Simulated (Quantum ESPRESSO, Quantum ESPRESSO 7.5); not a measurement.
## 2H-WTe2, 1 layer: a series in biaxial strain

What law, if any, do the results for 2H-WTe2, 1 layer follow against biaxial strain?

Program: Quantum ESPRESSO 7.5. Level of theory: plane-wave DFT, PBE, GBRV ultrasoft pseudopotentials. Results are calculated unless marked as measured.

Report form: the programs' logs are mostly left out.

**1. Set-up**

The cell holds 3 atoms: 2 Te and 1 W. Cell: a = 3.550 Å, b = 3.550 Å, c = 18.984 Å, α = 90.0°, β = 90.0°, γ = 120.0°. It derives from WTe2. Vacuum lies along c.

Coordinates:

```cif
data_structure
_symmetry_space_group_name_H-M 'P 1'
_symmetry_Int_Tables_number 1
_cell_length_a 3.5500
_cell_length_b 3.5500
_cell_length_c 18.9836
_cell_angle_alpha 90.000
_cell_angle_beta 90.000
_cell_angle_gamma 120.000
_cell_volume 207.19
loop_
_atom_site_label
_atom_site_type_symbol
_atom_site_fract_x
_atom_site_fract_y
_atom_site_fract_z
_atom_site_occupancy
Te1 Te 0.33333 0.66667 0.39508 1
W2 W 0.00000 0.00000 0.50000 1
Te3 Te 0.33333 0.66667 0.60492 1
```

Set-up: Cell and atoms are first relaxed; each strained cell is then held and the atoms relax in it. A periodic run with 15 Å of vacuum in the starting cell gives the vacuum levels, and bands follow along a path. The bands are repeated with spin-orbit coupling and fully relativistic files.

Members -2, -1, 0, 1 and 2 took the same steps and show in the table alone.

**2. Relaxing cell and ions of the reference**

What the set-up leaves free in this member is relaxed.

File ref.relax.in:

```
&control
  prefix = 'ref.relax'
  outdir = './out'
  pseudo_dir = './pseudo'
  nstep = 80
  forc_conv_thr = 0.0004
  calculation = 'vc-relax'
  etot_conv_thr = 1e-06
/
&system
  ibrav = 0
  nat = 3
  ntyp = 2
  ecutwfc = 50
  ecutrho = 250
  occupations = 'smearing'
  smearing = 'fd'
  degauss = 0.004
/
&electrons
  conv_thr = 1e-09
  mixing_beta = 0.4
  electron_maxstep = 120
  mixing_mode = 'plain'
/
&ions
/
&cell
  cell_dofree = '2Dxy'
  press_conv_thr = 0.3
/
ATOMIC_SPECIES
  Te  127.6000  te_pbe_v1.uspp.F.UPF
  W   183.8400  w_pbe_v1.2.uspp.F.UPF
CELL_PARAMETERS angstrom
  3.55000000000000 0.00000000000000 0.00000000000000
  -1.77500000000000 3.07439018343476 0.00000000000000
  0.00000000000000 0.00000000000000 18.98363184376602
ATOMIC_POSITIONS crystal
  Te  0.333333333300 0.666666666700 0.395077193960
  W   0.000000000000 0.000000000000 0.500000000000
  Te  0.333333333300 0.666666666700 0.604922806040
K_POINTS automatic
  12 12 1 0 0 0
```

Run with:

```console
$ OMP_NUM_THREADS=1 mpirun -n 4 pw.x -nk 4 -in ref.relax.in > ref.relax.out
```

It took 3.4 min on 4 MPI ranks of Arm Neoverse V1, shared host; peak memory 1 GiB.

Step by step:

| step | energy less that of the first step (eV) | largest force (eV/Å) | volume (Å³) |
| --- | --- | --- | --- |
| 1 | 0.0000 | 1.8792 | 207.19 |
| 2 | -0.1424 | 1.4755 | 205.90 |
| 3 | -0.2534 | 0.9733 | 204.71 |
| 4 | -0.3232 | 0.1036 | 203.42 |
| 5 | -0.3260 | 0.0382 | 203.84 |
| 6 | -0.3292 | 0.0042 | 204.55 |
| 7 | -0.3330 | 0.0150 | 205.61 |
| 8 | -0.3368 | 0.0222 | 207.20 |
| 9 | -0.3385 | 0.0127 | 209.15 |
| 10 | -0.3385 | 0.0046 | 209.21 |
| 11 | -0.3392 | 0.0046 | 209.21 |

| cell as run | before | after | change |
| --- | --- | --- | --- |
| a (Å) | 3.550 | 3.567 | +0.5 % |
| b (Å) | 3.550 | 3.567 | +0.5 % |

The atoms that moved most (Å, along periodic axes as changes of fractional coordinates times the final cell, across vacuum about the mean position):

| atom | dx | dy | dz | length |
| --- | --- | --- | --- | --- |
| Te3 | 0.000 | 0.000 | -0.173 | 0.173 |
| Te1 | 0.000 | 0.000 | 0.173 | 0.173 |

Final coordinates:

```cif
data_structure
_symmetry_space_group_name_H-M 'P 1'
_symmetry_Int_Tables_number 1
_cell_length_a 3.5673
_cell_length_b 3.5673
_cell_length_c 18.9836
_cell_angle_alpha 90.000
_cell_angle_beta 90.000
_cell_angle_gamma 120.000
_cell_volume 209.21
loop_
_atom_site_label
_atom_site_type_symbol
_atom_site_fract_x
_atom_site_fract_y
_atom_site_fract_z
_atom_site_occupancy
Te1 Te 0.33333 0.66667 0.40420 1
W2 W 0.00000 0.00000 0.50000 1
Te3 Te 0.33333 0.66667 0.59580 1
```

 The last row is no step: it is a fresh SCF in the final cell with a new plane-wave basis, -1 meV from the row before.

Read from the output:

| Quantity | Value |
| --- | --- |
| free energy | -2886.4088 eV |
| Fermi energy | 1.296 eV |

**3. Relaxation with pw.x, -4 %**

File m0.relax.in:

```
&control
  prefix = 'm0.relax'
  outdir = './out'
  pseudo_dir = './pseudo'
  nstep = 40
  forc_conv_thr = 0.0003
  calculation = 'relax'
  tstress = .true.
/
&system
  ibrav = 0
  nat = 3
  ntyp = 2
  ecutwfc = 50
  ecutrho = 250
  occupations = 'smearing'
  smearing = 'fd'
  degauss = 0.002
/
&electrons
  conv_thr = 1e-09
  mixing_beta = 0.4
  electron_maxstep = 120
  mixing_mode = 'plain'
/
&ions
/
ATOMIC_SPECIES
  Te  127.6000  te_pbe_v1.uspp.F.UPF
  W   183.8400  w_pbe_v1.2.uspp.F.UPF
CELL_PARAMETERS angstrom
  3.42456672000000 0.00000000000000 0.00000000000000
  -1.71228336000000 2.96576177664000 0.00000000000000
  0.00000000000000 0.00000000000000 18.98363184400000
ATOMIC_POSITIONS crystal
  Te  0.333333333300 0.666666666700 0.404200749900
  W   0.000000000000 0.000000000000 0.500000000000
  Te  0.333333333300 0.666666666700 0.595799250100
K_POINTS automatic
  12 12 1 0 0 0
```

Run with:

```console
$ OMP_NUM_THREADS=1 mpirun -n 4 pw.x -nk 4 -in m0.relax.in > m0.relax.out
```

Wall time 85 s (4 MPI ranks); peak memory 1 GiB; 5.7 min of CPU time.

The steps of the relaxation:

| step | energy less that of the first step (eV) | largest force (eV/Å) |
| --- | --- | --- |
| 1 | 0.0000 | 0.9504 |
| 2 | -0.0308 | 0.6291 |
| 3 | -0.0506 | 0.2942 |
| 4 | -0.0565 | 0.0158 |
| 5 | -0.0565 | 0.0004 |

The atoms that moved most (Å):

| atom | dx | dy | dz | length |
| --- | --- | --- | --- | --- |
| Te3 | 0.000 | 0.000 | 0.061 | 0.061 |
| Te1 | 0.000 | 0.000 | -0.061 | 0.061 |

Final coordinates:

```xyz
3
Lattice="3.4246 0.0000 0.0000 -1.7123 2.9658 0.0000 0.0000 0.0000 18.9836" Properties=species:S:1:pos:R:3
Te    0.0000    1.9772    7.6122
W     0.0000    0.0000    9.4918
Te    0.0000    1.9772   11.3715
```

The relaxation lowers the energy by 19 meV an atom.

Numbers from this step:

```
free energy  : -2886.2790 eV
Fermi energy : 1.868 eV
```

**4. SCF with pw.x, -4 %**

The self-consistent run of this member.

File m0.scf.in:

```
&control
  prefix = 'm0.scf'
  outdir = './out'
  pseudo_dir = './pseudo'
  calculation = 'scf'
  tprnfor = .true.
/
&system
  ibrav = 0
  nat = 3
  ntyp = 2
  ecutwfc = 40
  ecutrho = 200
  occupations = 'smearing'
  smearing = 'fd'
  degauss = 0.002
  nbnd = 17
/
&electrons
  conv_thr = 1e-09
  mixing_beta = 0.4
  electron_maxstep = 120
  mixing_mode = 'plain'
/
ATOMIC_SPECIES
  Te  127.6000  te_pbe_v1.uspp.F.UPF
  W   183.8400  w_pbe_v1.2.uspp.F.UPF
CELL_PARAMETERS angstrom
  3.42456672000000 0.00000000000000 0.00000000000000
  -1.71228336000000 2.96576177664000 0.00000000000000
  0.00000000000000 0.00000000000000 18.98363184400000
ATOMIC_POSITIONS crystal
  Te  0.333333333300 0.666666666700 0.400984918100
  W   0.000000000000 0.000000000000 0.500000000000
  Te  0.333333333300 0.666666666700 0.599015081900
K_POINTS automatic
  12 12 1 0 0 0
```

Run with:

```console
$ OMP_NUM_THREADS=1 mpirun -n 4 pw.x -nk 4 -in m0.scf.in > m0.scf.out
```

It took 18 s on 4 MPI ranks; peak memory 0.72 GiB; 70 s of CPU time.

Numbers from this step:

- free energy: -2886.2084 eV
- Fermi energy: 1.867 eV
- valence top, on the run's zero: 1.321 eV
- conduction bottom, on the run's zero: 2.467 eV
- gap by band count: 1.146 eV

**5. Potential by pp.x, -4 %**

plot_num = 11 writes the bare and Hartree potential, from which vacuum levels or, in a crystal, the mean potential are read.

File m0.pot.in:

```
&inputpp
  prefix = 'm0.scf'
  outdir = './out'
  filplot = 'm0.pot.dat'
  plot_num = 11
/
```

Run with:

```console
$ OMP_NUM_THREADS=1 mpirun -n 4 pp.x -in m0.pot.in > m0.pot.out
```

Elapsed: 1.1 s, on 4 MPI ranks; peak memory 0.13 GiB; 3.9 s of CPU time.

Read from the output:

- slope of the potential above: 2.01e-4 eV/Å
- upper vacuum line continued to the top atoms, over the valence top: 4.499 eV
- slope of the potential below: -1.72e-4 eV/Å
- lower vacuum line continued to the bottom atoms, over the valence top: 4.499 eV
- vacuum level at the upper face over the valence top of the mesh: 4.500 eV
- vacuum level at the lower face over the valence top of the mesh: 4.500 eV

Electrostatic potential energy of an electron; zero at the highest filled level of the SCF mesh. Table of potential energy, planar mean by z:

z (Å), potential energy, planar mean (eV) and a bar from the least value:
```
        0        4.5 ################
        1        4.5 ################
        2        4.5 ################
        3        4.5 ################
        4        4.5 ################
        5        4.5 ################
        6        3.7 ###############
        7        6.4 ##################
        8       14.4 #############################
        9       -7.3 
       10       -7.2 
       11       15.0 ##############################
       12        5.9 ##################
       13        3.8 ###############
       14        4.5 ################
       15        4.5 ################
       16        4.5 ################
       17        4.5 ################
       18        4.5 ################
```

**6. Band structure, -4 %**

Bands along a path place the edges.

m0.bands.in, as its differences from the input of step 4:

```diff
@@ -1,7 +1,6 @@
 &control
-  prefix = 'm0.scf'
+  prefix = 'm0.bands'
   outdir = './out'
   pseudo_dir = './pseudo'
-  calculation = 'scf'
-  tprnfor = .true.
+  calculation = 'bands'
 /
@@ -16,6 +15,6 @@
   degauss = 0.002
-  nbnd = 17
+  nbnd = 19
 /
 &electrons
-  conv_thr = 1e-09
+  conv_thr = 1e-07
   mixing_beta = 0.4
@@ -35,3 +34,7 @@
   Te  0.333333333300 0.666666666700 0.599015081900
-K_POINTS automatic
-  12 12 1 0 0 0
+K_POINTS crystal_b
+4
+  0.0000000000 0.0000000000 0.0000000000 12
+  0.5000000000 0.0000000000 0.0000000000 12
+  0.3333333333 0.3333333333 0.0000000000 12
+  0.0000000000 0.0000000000 0.0000000000 1
```

Run with:

```console
$ cp -r out/m0.scf.save out/m0.bands.save
$ cp out/m0.scf.xml out/m0.bands.xml
$ OMP_NUM_THREADS=1 mpirun -n 4 pw.x -nk 4 -in m0.bands.in > m0.bands.out
```

Run time: 18 s. Hardware: 4 MPI ranks; peak memory 0.32 GiB; 72 s of CPU time.

Numbers from this step:

- conduction bottom, on the run's zero: 2.413 eV
- gap by band count: 1.092 eV

Band numbers count within the set of bands kept for display. Electronic bands along the path, in eV, zero at the highest filled level of the SCF mesh; v1 is the highest filled band, c1 the lowest empty one:

| point | v4 | v3 | v2 | v1 | c1 | c2 | c3 | c4 |
| --- | --- | --- | --- | --- | --- | --- | --- | --- |
| Γ | -1.52 | -0.95 | -0.59 | -0.59 | 3.43 | 3.43 | 3.60 | 3.63 |
| halfway | -1.70 | -1.59 | -1.09 | -0.79 | 1.40 | 2.42 | 2.45 | 3.90 |
| M | -2.30 | -2.19 | -1.11 | -0.18 | 1.97 | 2.16 | 3.26 | 3.29 |
| halfway | -3.01 | -2.52 | -2.13 | -0.29 | 1.91 | 2.36 | 2.59 | 3.52 |
| K | -3.58 | -3.21 | -2.18 | 0.00 | 1.55 | 1.67 | 3.00 | 3.91 |
| halfway | -2.77 | -1.71 | -1.21 | -0.50 | 1.15 | 2.11 | 2.19 | 3.72 |
| Γ | -1.52 | -0.95 | -0.59 | -0.59 | 3.43 | 3.43 | 3.60 | 3.63 |

Along this path the valence top lies at K and the conduction bottom between K and Γ.

**7. SCF with pw.x, -4 %**

Level of this step: plane-wave DFT, PBE, PseudoDojo fully relativistic norm-conserving pseudopotentials (Quantum ESPRESSO 7.5).

m0.soc.in, as its differences from the input of step 4:

```diff
@@ -1,3 +1,3 @@
 &control
-  prefix = 'm0.scf'
+  prefix = 'm0.soc'
   outdir = './out'
@@ -11,4 +11,4 @@
   ntyp = 2
-  ecutwfc = 40
-  ecutrho = 200
+  ecutwfc = 68
+  ecutrho = 272
   occupations = 'smearing'
@@ -16,6 +16,8 @@
   degauss = 0.002
-  nbnd = 17
+  noncolin = .true.
+  lspinorb = .true.
+  nbnd = 52
 /
 &electrons
-  conv_thr = 1e-09
+  conv_thr = 1e-07
   mixing_beta = 0.4
@@ -25,4 +27,4 @@
 ATOMIC_SPECIES
-  Te  127.6000  te_pbe_v1.uspp.F.UPF
-  W   183.8400  w_pbe_v1.2.uspp.F.UPF
+  Te  127.6000  Te.dojo-fr-pbe-0.4-standard.upf
+  W   183.8400  W.dojo-fr-pbe-0.4-standard.upf
 CELL_PARAMETERS angstrom
@@ -36,2 +38,2 @@
 K_POINTS automatic
-  12 12 1 0 0 0
+  6 6 1 0 0 0
```

Run with:

```console
$ OMP_NUM_THREADS=1 mpirun -n 4 pw.x -nk 2 -in m0.soc.in > m0.soc.out
```

Elapsed: 68 s, on 4 MPI ranks; peak memory 0.84 GiB.

Numbers from this step:

| Property | Result |
| --- | --- |
| free energy | -7772.0999 eV |
| Fermi energy | 3.011 eV |
| valence top, on the run's zero | 2.562 eV |
| conduction bottom, on the run's zero | 3.493 eV |
| gap by band count | 0.9306 eV |

**8. Bands along a path, -4 %**

File m0.soc.bands.in:

```
&control
  prefix = 'm0.soc.bands'
  outdir = './out'
  pseudo_dir = './pseudo'
  calculation = 'bands'
/
&system
  ibrav = 0
  nat = 3
  ntyp = 2
  ecutwfc = 68
  ecutrho = 272
  occupations = 'smearing'
  smearing = 'fd'
  degauss = 0.002
  noncolin = .true.
  lspinorb = .true.
  nbnd = 52
/
&electrons
  conv_thr = 1e-07
  mixing_beta = 0.4
  electron_maxstep = 120
  mixing_mode = 'plain'
/
ATOMIC_SPECIES
  Te  127.6000  Te.dojo-fr-pbe-0.4-standard.upf
  W   183.8400  W.dojo-fr-pbe-0.4-standard.upf
CELL_PARAMETERS angstrom
  3.42456672000000 0.00000000000000 0.00000000000000
  -1.71228336000000 2.96576177664000 0.00000000000000
  0.00000000000000 0.00000000000000 18.98363184400000
ATOMIC_POSITIONS crystal
  Te  0.333333333300 0.666666666700 0.400984918100
  W   0.000000000000 0.000000000000 0.500000000000
  Te  0.333333333300 0.666666666700 0.599015081900
K_POINTS crystal_b
4
  0.0000000000 0.0000000000 0.0000000000 10
  0.5000000000 0.0000000000 0.0000000000 10
  0.3333333333 0.3333333333 0.0000000000 10
  0.0000000000 0.0000000000 0.0000000000 1
```

Run with:

```console
$ cp -r out/m0.soc.save out/m0.soc.bands.save
$ cp out/m0.soc.xml out/m0.soc.bands.xml
$ OMP_NUM_THREADS=1 mpirun -n 4 pw.x -nk 4 -in m0.soc.bands.in > m0.soc.bands.out
```

It took 2.9 min on 4 MPI ranks; peak memory 0.89 GiB; 12 min of CPU time.

Read from the output:

- valence top, on the run's zero: 2.565 eV
- conduction bottom, on the run's zero: 3.363 eV
- gap by band count: 0.7977 eV

Band numbers count within the set of bands kept for display. Electronic bands along the path, in eV, zero at the highest filled level of the SCF mesh; v1 is the highest filled band, c1 the lowest empty one:

| point | v4 | v3 | v2 | v1 | c1 | c2 | c3 | c4 |
| --- | --- | --- | --- | --- | --- | --- | --- | --- |
| Γ | -0.74 | -0.74 | -0.57 | -0.57 | 2.82 | 2.82 | 3.13 | 3.13 |
| halfway | -1.26 | -1.26 | -0.93 | -0.93 | 1.22 | 1.22 | 2.15 | 2.15 |
| M | -1.32 | -1.32 | -0.37 | -0.37 | 1.76 | 1.76 | 1.95 | 1.95 |
| halfway | -2.26 | -2.25 | -0.70 | -0.31 | 1.60 | 1.71 | 2.12 | 2.20 |
| K | -2.43 | -2.34 | -0.43 | 0.00 | 1.13 | 1.31 | 1.56 | 1.70 |
| halfway | -1.63 | -1.22 | -0.81 | -0.54 | 0.93 | 0.99 | 1.88 | 1.90 |
| Γ | -0.74 | -0.74 | -0.57 | -0.57 | 2.82 | 2.82 | 3.13 | 3.13 |

Along this path the valence top lies at K and the conduction bottom between K and Γ.

**9. Relaxation with pw.x, -3 %**

Level of this step: plane-wave DFT, PBE, GBRV ultrasoft pseudopotentials (Quantum ESPRESSO 7.5).

File m1.relax.in:

```
&control
  prefix = 'm1.relax'
  outdir = './out'
  pseudo_dir = './pseudo'
  nstep = 40
  forc_conv_thr = 0.0003
  calculation = 'relax'
  tstress = .true.
/
&system
  ibrav = 0
  nat = 3
  ntyp = 2
  ecutwfc = 50
  ecutrho = 250
  occupations = 'smearing'
  smearing = 'fd'
  degauss = 0.002
/
&electrons
  conv_thr = 1e-09
  mixing_beta = 0.4
  electron_maxstep = 120
  mixing_mode = 'plain'
/
&ions
/
ATOMIC_SPECIES
  Te  127.6000  te_pbe_v1.uspp.F.UPF
  W   183.8400  w_pbe_v1.2.uspp.F.UPF
CELL_PARAMETERS angstrom
  3.46023929000000 0.00000000000000 0.00000000000000
  -1.73011964500000 2.99665512848000 0.00000000000000
  0.00000000000000 0.00000000000000 18.98363184400000
ATOMIC_POSITIONS crystal
  Te  0.333333333300 0.666666666700 0.404200749900
  W   0.000000000000 0.000000000000 0.500000000000
  Te  0.333333333300 0.666666666700 0.595799250100
K_POINTS automatic
  12 12 1 0 0 0
```

Run with:

```console
$ OMP_NUM_THREADS=1 mpirun -n 4 pw.x -nk 4 -in m1.relax.in > m1.relax.out
```

Elapsed: 88 s, on 4 MPI ranks; peak memory 1.1 GiB; 5.9 min of CPU time.

Step by step:

| step | energy less that of the first step (eV) | largest force (eV/Å) |
| --- | --- | --- |
| 1 | 0.0000 | 0.6897 |
| 2 | -0.0164 | 0.4650 |
| 3 | -0.0271 | 0.2272 |
| 4 | -0.0307 | 0.0093 |
| 5 | -0.0307 | 0.0002 |

The atoms that moved most (Å):

| atom | dx | dy | dz | length |
| --- | --- | --- | --- | --- |
| Te1 | 0.000 | 0.000 | -0.045 | 0.045 |
| Te3 | 0.000 | 0.000 | 0.045 | 0.045 |

Final coordinates:

```xyz
3
Lattice="3.4602 0.0000 0.0000 -1.7301 2.9967 0.0000 0.0000 0.0000 18.9836" Properties=species:S:1:pos:R:3
Te    0.0000    1.9978    7.6278
W     0.0000    0.0000    9.4918
Te    0.0000    1.9978   11.3558
```

The relaxation lowers the energy by 10 meV an atom.

Numbers from this step:

```
free energy  : -2886.3363 eV
Fermi energy : 1.729 eV
```

**10. Self-consistent run, -3 %**

File m1.scf.in:

```
&control
  prefix = 'm1.scf'
  outdir = './out'
  pseudo_dir = './pseudo'
  calculation = 'scf'
  tprnfor = .true.
/
&system
  ibrav = 0
  nat = 3
  ntyp = 2
  ecutwfc = 40
  ecutrho = 200
  occupations = 'smearing'
  smearing = 'fd'
  degauss = 0.002
  nbnd = 17
/
&electrons
  conv_thr = 1e-09
  mixing_beta = 0.4
  electron_maxstep = 120
  mixing_mode = 'plain'
/
ATOMIC_SPECIES
  Te  127.6000  te_pbe_v1.uspp.F.UPF
  W   183.8400  w_pbe_v1.2.uspp.F.UPF
CELL_PARAMETERS angstrom
  3.46023929000000 0.00000000000000 0.00000000000000
  -1.73011964500000 2.99665512848000 0.00000000000000
  0.00000000000000 0.00000000000000 18.98363184400000
ATOMIC_POSITIONS crystal
  Te  0.333333333300 0.666666666700 0.401811099600
  W   0.000000000000 0.000000000000 0.500000000000
  Te  0.333333333300 0.666666666700 0.598188900400
K_POINTS automatic
  12 12 1 0 0 0
```

Run with:

```console
$ OMP_NUM_THREADS=1 mpirun -n 4 pw.x -nk 4 -in m1.scf.in > m1.scf.out
```

Wall time 18 s (4 MPI ranks); peak memory 0.78 GiB.

This step gave:

```
free energy                          : -2886.2657 eV
Fermi energy                         : 1.728 eV
valence top, on the run's zero       : 1.185 eV
conduction bottom, on the run's zero : 2.370 eV
gap by band count                    : 1.185 eV
```

**11. Self-consistent run, -3 %**

Level of this step: plane-wave DFT, PBE, PseudoDojo fully relativistic norm-conserving pseudopotentials (Quantum ESPRESSO 7.5).

m1.soc.in, as its differences from the input of step 10:

```diff
@@ -1,3 +1,3 @@
 &control
-  prefix = 'm1.scf'
+  prefix = 'm1.soc'
   outdir = './out'
@@ -11,4 +11,4 @@
   ntyp = 2
-  ecutwfc = 40
-  ecutrho = 200
+  ecutwfc = 68
+  ecutrho = 272
   occupations = 'smearing'
@@ -16,6 +16,8 @@
   degauss = 0.002
-  nbnd = 17
+  noncolin = .true.
+  lspinorb = .true.
+  nbnd = 52
 /
 &electrons
-  conv_thr = 1e-09
+  conv_thr = 1e-07
   mixing_beta = 0.4
@@ -25,4 +27,4 @@
 ATOMIC_SPECIES
-  Te  127.6000  te_pbe_v1.uspp.F.UPF
-  W   183.8400  w_pbe_v1.2.uspp.F.UPF
+  Te  127.6000  Te.dojo-fr-pbe-0.4-standard.upf
+  W   183.8400  W.dojo-fr-pbe-0.4-standard.upf
 CELL_PARAMETERS angstrom
@@ -36,2 +38,2 @@
 K_POINTS automatic
-  12 12 1 0 0 0
+  6 6 1 0 0 0
```

Run with:

```console
$ OMP_NUM_THREADS=1 mpirun -n 4 pw.x -nk 2 -in m1.soc.in > m1.soc.out
```

The job ended after 72 s (4 MPI ranks; peak memory 0.85 GiB).

Read from the output:

| Quantity | Value |
| --- | --- |
| free energy | -7772.1547 eV |
| Fermi energy | 2.876 eV |
| valence top, on the run's zero | 2.417 eV |
| conduction bottom, on the run's zero | 3.368 eV |
| gap by band count | 0.9512 eV |

**12. Relaxation with pw.x, 3 %**

Level of this step: plane-wave DFT, PBE, GBRV ultrasoft pseudopotentials (Quantum ESPRESSO 7.5).

File m7.relax.in:

```
&control
  prefix = 'm7.relax'
  outdir = './out'
  pseudo_dir = './pseudo'
  nstep = 40
  forc_conv_thr = 0.0003
  calculation = 'relax'
  tstress = .true.
/
&system
  ibrav = 0
  nat = 3
  ntyp = 2
  ecutwfc = 50
  ecutrho = 250
  occupations = 'smearing'
  smearing = 'fd'
  degauss = 0.002
/
&electrons
  conv_thr = 1e-09
  mixing_beta = 0.4
  electron_maxstep = 120
  mixing_mode = 'plain'
/
&ions
/
ATOMIC_SPECIES
  Te  127.6000  te_pbe_v1.uspp.F.UPF
  W   183.8400  w_pbe_v1.2.uspp.F.UPF
CELL_PARAMETERS angstrom
  3.67427471000000 0.00000000000000 0.00000000000000
  -1.83713735500000 3.18201523952000 0.00000000000000
  0.00000000000000 0.00000000000000 18.98363184400000
ATOMIC_POSITIONS crystal
  Te  0.333333333300 0.666666666700 0.404200749900
  W   0.000000000000 0.000000000000 0.500000000000
  Te  0.333333333300 0.666666666700 0.595799250100
K_POINTS automatic
  12 12 1 0 0 0
```

Run with:

```console
$ OMP_NUM_THREADS=1 mpirun -n 4 pw.x -nk 4 -in m7.relax.in > m7.relax.out
```

The job ended after 97 s (4 MPI ranks; peak memory 1 GiB).

Relaxation path:

| step | energy less that of the first step (eV) | largest force (eV/Å) |
| --- | --- | --- |
| 1 | 0.0000 | 0.5483 |
| 2 | -0.0108 | 0.4035 |
| 3 | -0.0187 | 0.2389 |
| 4 | -0.0229 | 0.0103 |
| 5 | -0.0229 | 0.0002 |

The atoms that moved most (Å):

| atom | dx | dy | dz | length |
| --- | --- | --- | --- | --- |
| Te1 | 0.000 | 0.000 | 0.041 | 0.041 |
| Te3 | 0.000 | 0.000 | -0.041 | 0.041 |

Final coordinates:

```
CELL_PARAMETERS angstrom
3.67427 0.00000 0.00000
-1.83714 3.18202 0.00000
0.00000 0.00000 18.98363
ATOMIC_POSITIONS crystal
Te 0.33333 0.66667 0.40636
W 0.00000 0.00000 0.50000
Te 0.33333 0.66667 0.59364
```

The relaxation lowers the energy by 8 meV an atom.

This step gave:

| Quantity | Value |
| --- | --- |
| free energy | -2886.3523 eV |
| Fermi energy | 0.7431 eV |

[end of part 1 of 2]

[Logs are printed without paths, hosts, clocks, repeated set-up lines and the standing remarks that a program may print on its own settings, such as how far it seeks lower states.]

[Hosts, paths, dates, database ids (printed as entryN), source tags and the programs' standing remarks are cut or masked in the printed files.]

[Maps of the electrostatic potential energy from the unnamed code leave out the sawtooth potential of an applied field or a dipole correction, so their vacuum need not be flat; planar profiles and work functions include it.]
